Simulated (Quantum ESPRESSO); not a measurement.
## Band extrema and thermoelectric coefficients of Sr2TeSe (invented, alpha-NaFeO2 type)

Aim: where do the bands of Sr2TeSe (invented, alpha-NaFeO2 type) have their extrema, how heavy are electrons and holes, and what Seebeck coefficient follows?

Method: DFT PBE, scalar-relativistic, plane waves, GBRV ultrasoft pseudopotentials, in Quantum ESPRESSO 7.5.

## (1) The starting structure

Symmetry: R-3m, No. 166, trigonal system. Conventional cell: a = 4.632 Å, b = 4.632 Å, c = 22.690 Å, α = 90.00°, β = 90.00°, γ = 120.00°. Nearest to Se lie 6 Sr at 3.28 Å. Nearest to Te lie 6 Sr at 3.28 Å. Sr has 3 Te at 3.28 Å and 3 Se at 3.28 Å nearest. Farther neighbours and most contacts between anions are not listed.

Structure file:

```cif
data_structure
_symmetry_space_group_name_H-M 'R-3m:H'
_symmetry_Int_Tables_number 166
_cell_length_a 4.6315
_cell_length_b 4.6315
_cell_length_c 22.6899
_cell_angle_alpha 90.000
_cell_angle_beta 90.000
_cell_angle_gamma 120.000
_cell_volume 421.52
loop_
_atom_site_label
_atom_site_type_symbol
_atom_site_symmetry_multiplicity
_atom_site_Wyckoff_symbol
_atom_site_fract_x
_atom_site_fract_y
_atom_site_fract_z
_atom_site_occupancy
Se1 Se 3 a 0.00000 0.00000 0.00000 1
Te1 Te 3 b 0.66667 0.33333 0.83333 1
Sr1 Sr 6 c 0.33333 0.66667 0.91667 1
```

## (2) A first look on a coarse mesh

A cheap first run: it tells metal from semiconductor and sets the mesh and the occupations of what follows.

Input file probe.in:

```
&CONTROL
  calculation = 'scf'
  prefix      = 'x'
  outdir      = './tmp'
  pseudo_dir  = './pseudo'
  tprnfor     = .true.
  tstress     = .true.
  verbosity   = 'high'
/
&SYSTEM
  ibrav       = 0
  nat         = 4
  ntyp        = 3
  ecutwfc     = 40.0
  ecutrho     = 240.0
  occupations = 'smearing'
  smearing    = 'gaussian'
  degauss     = 0.01
/
&ELECTRONS
  conv_thr         = 1.0d-07
  mixing_beta      = 0.7
  electron_maxstep = 100
/
ATOMIC_SPECIES
 Se     78.9710  Se.upf
 Te    127.6000  Te.upf
 Sr     87.6200  Sr.upf
CELL_PARAMETERS angstrom
     2.315774792    1.337013200    7.563289000
    -2.315774792    1.337013200    7.563289000
     0.000000000   -2.674026400    7.563289000
ATOMIC_POSITIONS crystal
 Se     0.000000000   0.000000000   0.000000000
 Te     0.500000000   0.500000000   0.500000000
 Sr     0.250000000   0.250000000   0.250000000
 Sr     0.750000000   0.750000000   0.750000000
K_POINTS automatic
 6 6 6 0 0 0
```

Started as:

```sh
> OMP_NUM_THREADS=1 mpirun -n 4 pw.x -nk 4 -in probe.in > probe.out
```

Output:

```text
Program PWSCF v.7.5

     This program is part of the open-source Quantum ESPRESSO suite
     for quantum simulation of materials; please cite
         "P. Giannozzi et al., J. Phys.:Condens. Matter 21 395502 (2009);
         "P. Giannozzi et al., J. Phys.:Condens. Matter 29 465901 (2017);
         "P. Giannozzi et al., J. Chem. Phys. 152 154105 (2020);
     in publications or presentations arising from this work. More details at

     Message from routine setup:
     using ibrav=0 with symmetry is DISCOURAGED, use correct ibrav instead

     G-vector sticks info
     --------------------
     sticks:   dense  smooth     PW     G-vecs:    dense   smooth      PW
     Sum        2435    1627    489                59531    32619    5521

     Using Slab Decomposition

     bravais-lattice index     =            0
     lattice parameter (alat)  =      15.1595  a.u.
     unit-cell volume          =     948.1795 (a.u.)^3
     number of atoms/cell      =            4
     number of atomic types    =            3
     number of electrons       =        32.00
     number of Kohn-Sham states=           20
     kinetic-energy cutoff     =      40.0000  Ry
     charge density cutoff     =     240.0000  Ry
     scf convergence threshold =      1.0E-07
     mixing beta               =       0.7000
     number of iterations used =            8  plain     mixing
     Exchange-correlation= SLA  PW   PBE  PBE
                           (   1   4   3   4   0   0   0)

     celldm(1)=  15.159533  celldm(2)=   0.000000  celldm(3)=   0.000000
     celldm(4)=   0.000000  celldm(5)=   0.000000  celldm(6)=   0.000000

     crystal axes: (cart. coord. in units of alat)
               a(1) = (   0.288675   0.166667   0.942809 )
               a(2) = (  -0.288675   0.166667   0.942809 )
               a(3) = (   0.000000  -0.333333   0.942809 )

     reciprocal axes: (cart. coord. in units 2 pi/alat)
               b(1) = (  1.732051  1.000000  0.353553 )
               b(2) = ( -1.732051  1.000000  0.353553 )
               b(3) = (  0.000000 -2.000000  0.353553 )

     PseudoPot. # 1 for Se read from file:
     ./pseudo/Se.upf
     Pseudo is Ultrasoft + core correction, Zval =  6.0
     Using radial grid of  877 points,  6 beta functions with:
                l(1) =   0
                l(2) =   0
                l(3) =   1
                l(4) =   1
                l(5) =   2
                l(6) =   2
     Q(r) pseudized with  8 coefficients,  rinner =    1.300   1.300   1.300
                                                       1.300   1.300

     PseudoPot. # 2 for Te read from file:
     ./pseudo/Te.upf
     Pseudo is Ultrasoft + core correction, Zval =  6.0
     Using radial grid of  891 points,  5 beta functions with:
                l(1) =   0
                l(2) =   0
                l(3) =   1
                l(4) =   1
                l(5) =   2
     Q(r) pseudized with  6 coefficients,  rinner =    1.800   1.800   1.800
                                                       1.800   1.800

     PseudoPot. # 3 for Sr read from file:
     ./pseudo/Sr.upf
     Pseudo is Ultrasoft + core correction, Zval = 10.0
     Using radial grid of  883 points,  6 beta functions with:
                l(1) =   0
                l(2) =   0
                l(3) =   1
                l(4) =   1
                l(5) =   2
                l(6) =   2
     Q(r) pseudized with  6 coefficients,  rinner =    1.400   1.400   1.400
                                                       1.400   1.400

     atomic species   valence    mass     pseudopotential
     Se                6.00    78.97100     Se( 1.00)
     Te                6.00   127.60000     Te( 1.00)
     Sr               10.00    87.62000     Sr( 1.00)

     12 Sym. Ops., with inversion, found

                                    s                        frac. trans.

      isym =  1     identity

 cryst.   s( 1) = (     1          0          0      )
                  (     0          1          0      )
                  (     0          0          1      )

 cart.    s( 1) = (  1.0000000 -0.0000000 -0.0000000 )
                  (  0.0000000  1.0000000  0.0000000 )
                  (  0.0000000 -0.0000000  1.0000000 )

      isym =  2     180 deg rotation - cart. axis [1,0,0]

 cryst.   s( 2) = (     0         -1          0      )
                  (    -1          0          0      )
                  (     0          0         -1      )

 cart.    s( 2) = (  1.0000000  0.0000000  0.0000000 )
                  (  0.0000000 -1.0000000 -0.0000000 )
                  (  0.0000000  0.0000000 -1.0000000 )

      isym =  3     120 deg rotation - cryst. axis [0,0,1]

 cryst.   s( 3) = (     0          1          0      )
                  (     0          0          1      )
                  (     1          0          0      )

 cart.    s( 3) = ( -0.5000000 -0.8660254 -0.0000000 )
                  (  0.8660254 -0.5000000  0.0000000 )
                  (  0.0000000  0.0000000  1.0000000 )

      isym =  4     120 deg rotation - cryst. axis [0,0,-1]

 cryst.   s( 4) = (     0          0          1      )
                  (     1          0          0      )
                  (     0          1          0      )

 cart.    s( 4) = ( -0.5000000  0.8660254 -0.0000000 )
                  ( -0.8660254 -0.5000000  0.0000000 )
                  ( -0.0000000 -0.0000000  1.0000000 )

      isym =  5     180 deg rotation - cryst. axis [0,1,0]

 cryst.   s( 5) = (    -1          0          0      )
[...]
cart.    s( 5) = ( -0.5000000 -0.8660254  0.0000000 )
[...]
isym =  6     180 deg rotation - cryst. axis [1,1,0]

 cryst.   s( 6) = (     0          0         -1      )
[...]
cart.    s( 6) = ( -0.5000000  0.8660254  0.0000000 )
[...]
isym =  7     inversion

 cryst.   s( 7) = (    -1          0          0      )
[...]
cart.    s( 7) = ( -1.0000000  0.0000000  0.0000000 )
[...]
isym =  8     inv. 180 deg rotation - cart. axis [1,0,0]

 cryst.   s( 8) = (     0          1          0      )
[...]
cart.    s( 8) = ( -1.0000000 -0.0000000 -0.0000000 )
[...]
isym =  9     inv. 120 deg rotation - cryst. axis [0,0,1]

 cryst.   s( 9) = (     0         -1          0      )
[...]
cart.    s( 9) = (  0.5000000  0.8660254  0.0000000 )
[...]
isym = 10     inv. 120 deg rotation - cryst. axis [0,0,-1]

 cryst.   s(10) = (     0          0         -1      )
[...]
k =-0.2887 1.5000 0.0000 (  4056 PWs)   bands (ev):

[...]
k =-0.2887 1.1667 0.0589 (  4050 PWs)   bands (ev):

[...]
k =-0.2887 0.8333 0.1179 (  4058 PWs)   bands (ev):

[...]
k = 1.1547 0.6667-0.2946 (  4052 PWs)   bands (ev):

[...]
k = 1.1547 0.3333-0.2357 (  4046 PWs)   bands (ev):

[...]
k = 1.1547-0.0000-0.1768 (  4056 PWs)   bands (ev):

[...]
occupation numbers
[...]
k = 0.8660 0.5000-0.1768 (  4054 PWs)   bands (ev):

[...]
occupation numbers
[...]
k = 0.0000 0.0000 0.3536 (  4052 PWs)   bands (ev):

[...]
occupation numbers
[...]
k = 0.0000 1.6667 0.0589 (  4042 PWs)   bands (ev):

[...]
occupation numbers
[...]
k = 0.0000 1.3333 0.1179 (  4072 PWs)   bands (ev):

[...]
7.5055   9.2829   9.6128  10.1801

     occupation numbers
[...]
0.0000   0.0000   0.0000   0.0000

          k = 1.4434 0.8333-0.2357 (  4047 PWs)   bands (ev):

[...]
8.3071   9.0877   9.2280   9.4205

     occupation numbers
[...]
0.0000   0.0000   0.0000   0.0000

          k = 1.4434 0.5000-0.1768 (  4048 PWs)   bands (ev):

   -29.1927 -29.1924 -11.2776 -11.2683 -11.2094 -11.2062 -11.1949 -11.1935
    -5.5316  -4.2622   3.2413   3.2764   4.3210   4.4301   4.5031   4.5268
     8.2919   8.3733   9.5701  10.1940

     occupation numbers
     1.0000   1.0000   1.0000   1.0000   1.0000   1.0000   1.0000   1.0000
     1.0000   1.0000   1.0000   1.0000   1.0000   1.0000   1.0000   1.0000
     0.0000   0.0000   0.0000   0.0000

          k = 0.0000 0.0000-0.5303 (  4054 PWs)   bands (ev):

   -29.1951 -29.1946 -11.2624 -11.2487 -11.1817 -11.1817 -11.1815 -11.1815
    -5.6121  -4.4257   3.4424   3.7955   4.6524   4.6524   4.6556   4.6556
     8.6322   8.7584   9.4221   9.4224

     occupation numbers
     1.0000   1.0000   1.0000   1.0000   1.0000   1.0000   1.0000   1.0000
     1.0000   1.0000   1.0000   1.0000   1.0000   1.0000   1.0000   1.0000
     0.0000   0.0000   0.0000   0.0000

     the Fermi energy is     6.1443 ev

!    total energy              =    -210.94183914 Ry
     estimated scf accuracy    <          7.3E-10 Ry
     smearing contrib. (-TS)   =      -0.00000000 Ry
     internal energy E=F+TS    =    -210.94183914 Ry

     The total energy is F=E-TS. E is the sum of the following terms:
     one-electron contribution =     -36.19361193 Ry
     hartree contribution      =      27.93348242 Ry
     xc contribution           =     -80.79981209 Ry
     ewald contribution        =    -121.88189755 Ry

     convergence has been achieved in   9 iterations

     negative rho (up, down):  1.324E-01 0.000E+00

     Forces acting on atoms (cartesian axes, Ry/au):

     atom    1 type  1   force =     0.00000000    0.00000000    0.00000000
     atom    2 type  2   force =     0.00000000    0.00000000    0.00000000
     atom    3 type  3   force =    -0.00000000   -0.00000000    0.03103548
     atom    4 type  3   force =    -0.00000000    0.00000000   -0.03103548
     The non-local contrib.  to forces
     atom    1 type  1   force =     0.00000000   -0.00000000   -0.00000000
     atom    2 type  2   force =     0.00000000    0.00000000    0.00000000
     atom    3 type  3   force =    -0.00000000    0.00000000    0.01366877
     atom    4 type  3   force =    -0.00000000    0.00000000   -0.01366877
     The ionic contribution  to forces
     atom    1 type  1   force =     0.00000000   -0.00000000   -0.00000000
     atom    2 type  2   force =    -0.00000000   -0.00000000    0.00000000
     atom    3 type  3   force =    -0.00000000    0.00000000   -0.00000000
     atom    4 type  3   force =    -0.00000000    0.00000000    0.00000000
     The local contribution  to forces
     atom    1 type  1   force =    -0.00000000    0.00000000    0.00000000
     atom    2 type  2   force =     0.00000000   -0.00000000    0.00000000
     atom    3 type  3   force =    -0.00000000    0.00000000    0.01826573
     atom    4 type  3   force =     0.00000000   -0.00000000   -0.01826573
     The core correction contribution to forces
[...]
The Hubbard contrib.    to forces
     atom    1 type  1   force =     0.00000000    0.00000000    0.00000000
     atom    2 type  2   force =     0.00000000    0.00000000    0.00000000
     atom    3 type  3   force =     0.00000000    0.00000000    0.00000000
     atom    4 type  3   force =     0.00000000    0.00000000    0.00000000
     The SCF correction term to forces
     atom    1 type  1   force =     0.00000000    0.00000000    0.00000000
     atom    2 type  2   force =    -0.00000000    0.00000000   -0.00000000
     atom    3 type  3   force =     0.00000000   -0.00000000   -0.00006504
     atom    4 type  3   force =    -0.00000000    0.00000000    0.00006504

     Total force =     0.043891     Total SCF correction =     0.000092

     Computing stress (Cartesian axis) and pressure

     negative rho (up, down):  1.324E-01 0.000E+00
          total   stress  (Ry/bohr**3)                   (kbar)     P=       -4.25
  -0.00002808  -0.00000000  -0.00000000           -4.13       -0.00       -0.00
   0.00000000  -0.00002808  -0.00000000            0.00       -4.13       -0.00
   0.00000000   0.00000000  -0.00003060            0.00        0.00       -4.50

     kinetic stress (kbar)   5412.99      0.00      0.00
                               -0.00   5412.99     -0.00
                               -0.00      0.00   5412.35

     local   stress (kbar)  -1967.26     -0.00     -0.00
                               -0.00  -1967.26     -0.00
                               -0.00     -0.00  -1965.19

     nonloc. stress (kbar)   3325.38      0.00     -0.00
                                0.00   3325.38      0.00
                               -0.00     -0.00   3323.82

     hartree stress (kbar)   1444.64      0.00      0.00
                                0.00   1444.64      0.00
                                0.00      0.00   1444.45

     exc-cor stress (kbar)   6788.35     -0.00     -0.00
                               -0.00   6788.35     -0.00
                               -0.00     -0.00   6788.30

     corecor stress (kbar)  -8705.13     -0.00     -0.00
                               -0.00  -8705.13     -0.00
                               -0.00     -0.00  -8705.13

     ewald   stress (kbar)  -6303.11     -0.00      0.00
                               -0.00  -6303.11      0.00
                                0.00      0.00  -6303.11

     hubbard stress (kbar)      0.00      0.00      0.00
                                0.00      0.00      0.00
                                0.00      0.00      0.00

     DFT-D   stress (kbar)      0.00      0.00      0.00
[...]
XDM     stress (kbar)      0.00      0.00      0.00
[...]
dft-nl  stress (kbar)      0.00      0.00      0.00
                                0.00      0.00      0.00
                                0.00      0.00      0.00

     TS-vdW  stress (kbar)      0.00      0.00      0.00
                                0.00      0.00      0.00
                                0.00      0.00      0.00

     MDB     stress (kbar)      0.00      0.00      0.00
                                0.00      0.00      0.00
                                0.00      0.00      0.00

     3D-RISM stress (kbar)      0.00      0.00      0.00
                                0.00      0.00      0.00
                                0.00      0.00      0.00

     Writing all to output data dir ./tmp/x.save/ :
     XML data file, charge density, pseudopotentials, collected wavefunctions

   JOB DONE.
```

Elapsed: 35 s, on 4 MPI ranks of Arm Neoverse V1, shared host; peak memory 0.17 GiB; 2.3 min of CPU time.

Numbers from this step:

| Property | Result |
| --- | --- |
| free energy | -2870.0099 eV |
| energy per atom | -717.5025 eV |
| volume per atom | 35.13 Å³ |
| pressure | -0.4253 GPa |
| gap on the ground-state mesh | 1.972 eV |

Force by atom:

| atom | x (eV/Å) | y (eV/Å) | z (eV/Å) | size |
| --- | --- | --- | --- | --- |
| Se1 | 0.000 | 0.000 | 0.000 | 0.000 |
| Te2 | 0.000 | 0.000 | 0.000 | 0.000 |
| Sr3 | 0.000 | 0.000 | 0.798 | 0.798 |
| Sr4 | 0.000 | 0.000 | -0.798 | 0.798 |

The cell starts near rest (-0.4 GPa), and the mesh shows a gap of 1.97 eV.

(Part 1 of 7 ends here.)

[Launcher and loader lines and one remark on files are left out of these logs.]

[Logs are printed without paths, hosts, clocks, repeated set-up lines and the standing remarks that a program may print on its own settings, such as how far it seeks lower states.]

[Hosts, paths, dates, database ids (printed as entryN), source tags and the programs' standing remarks are cut or masked in the printed files.]
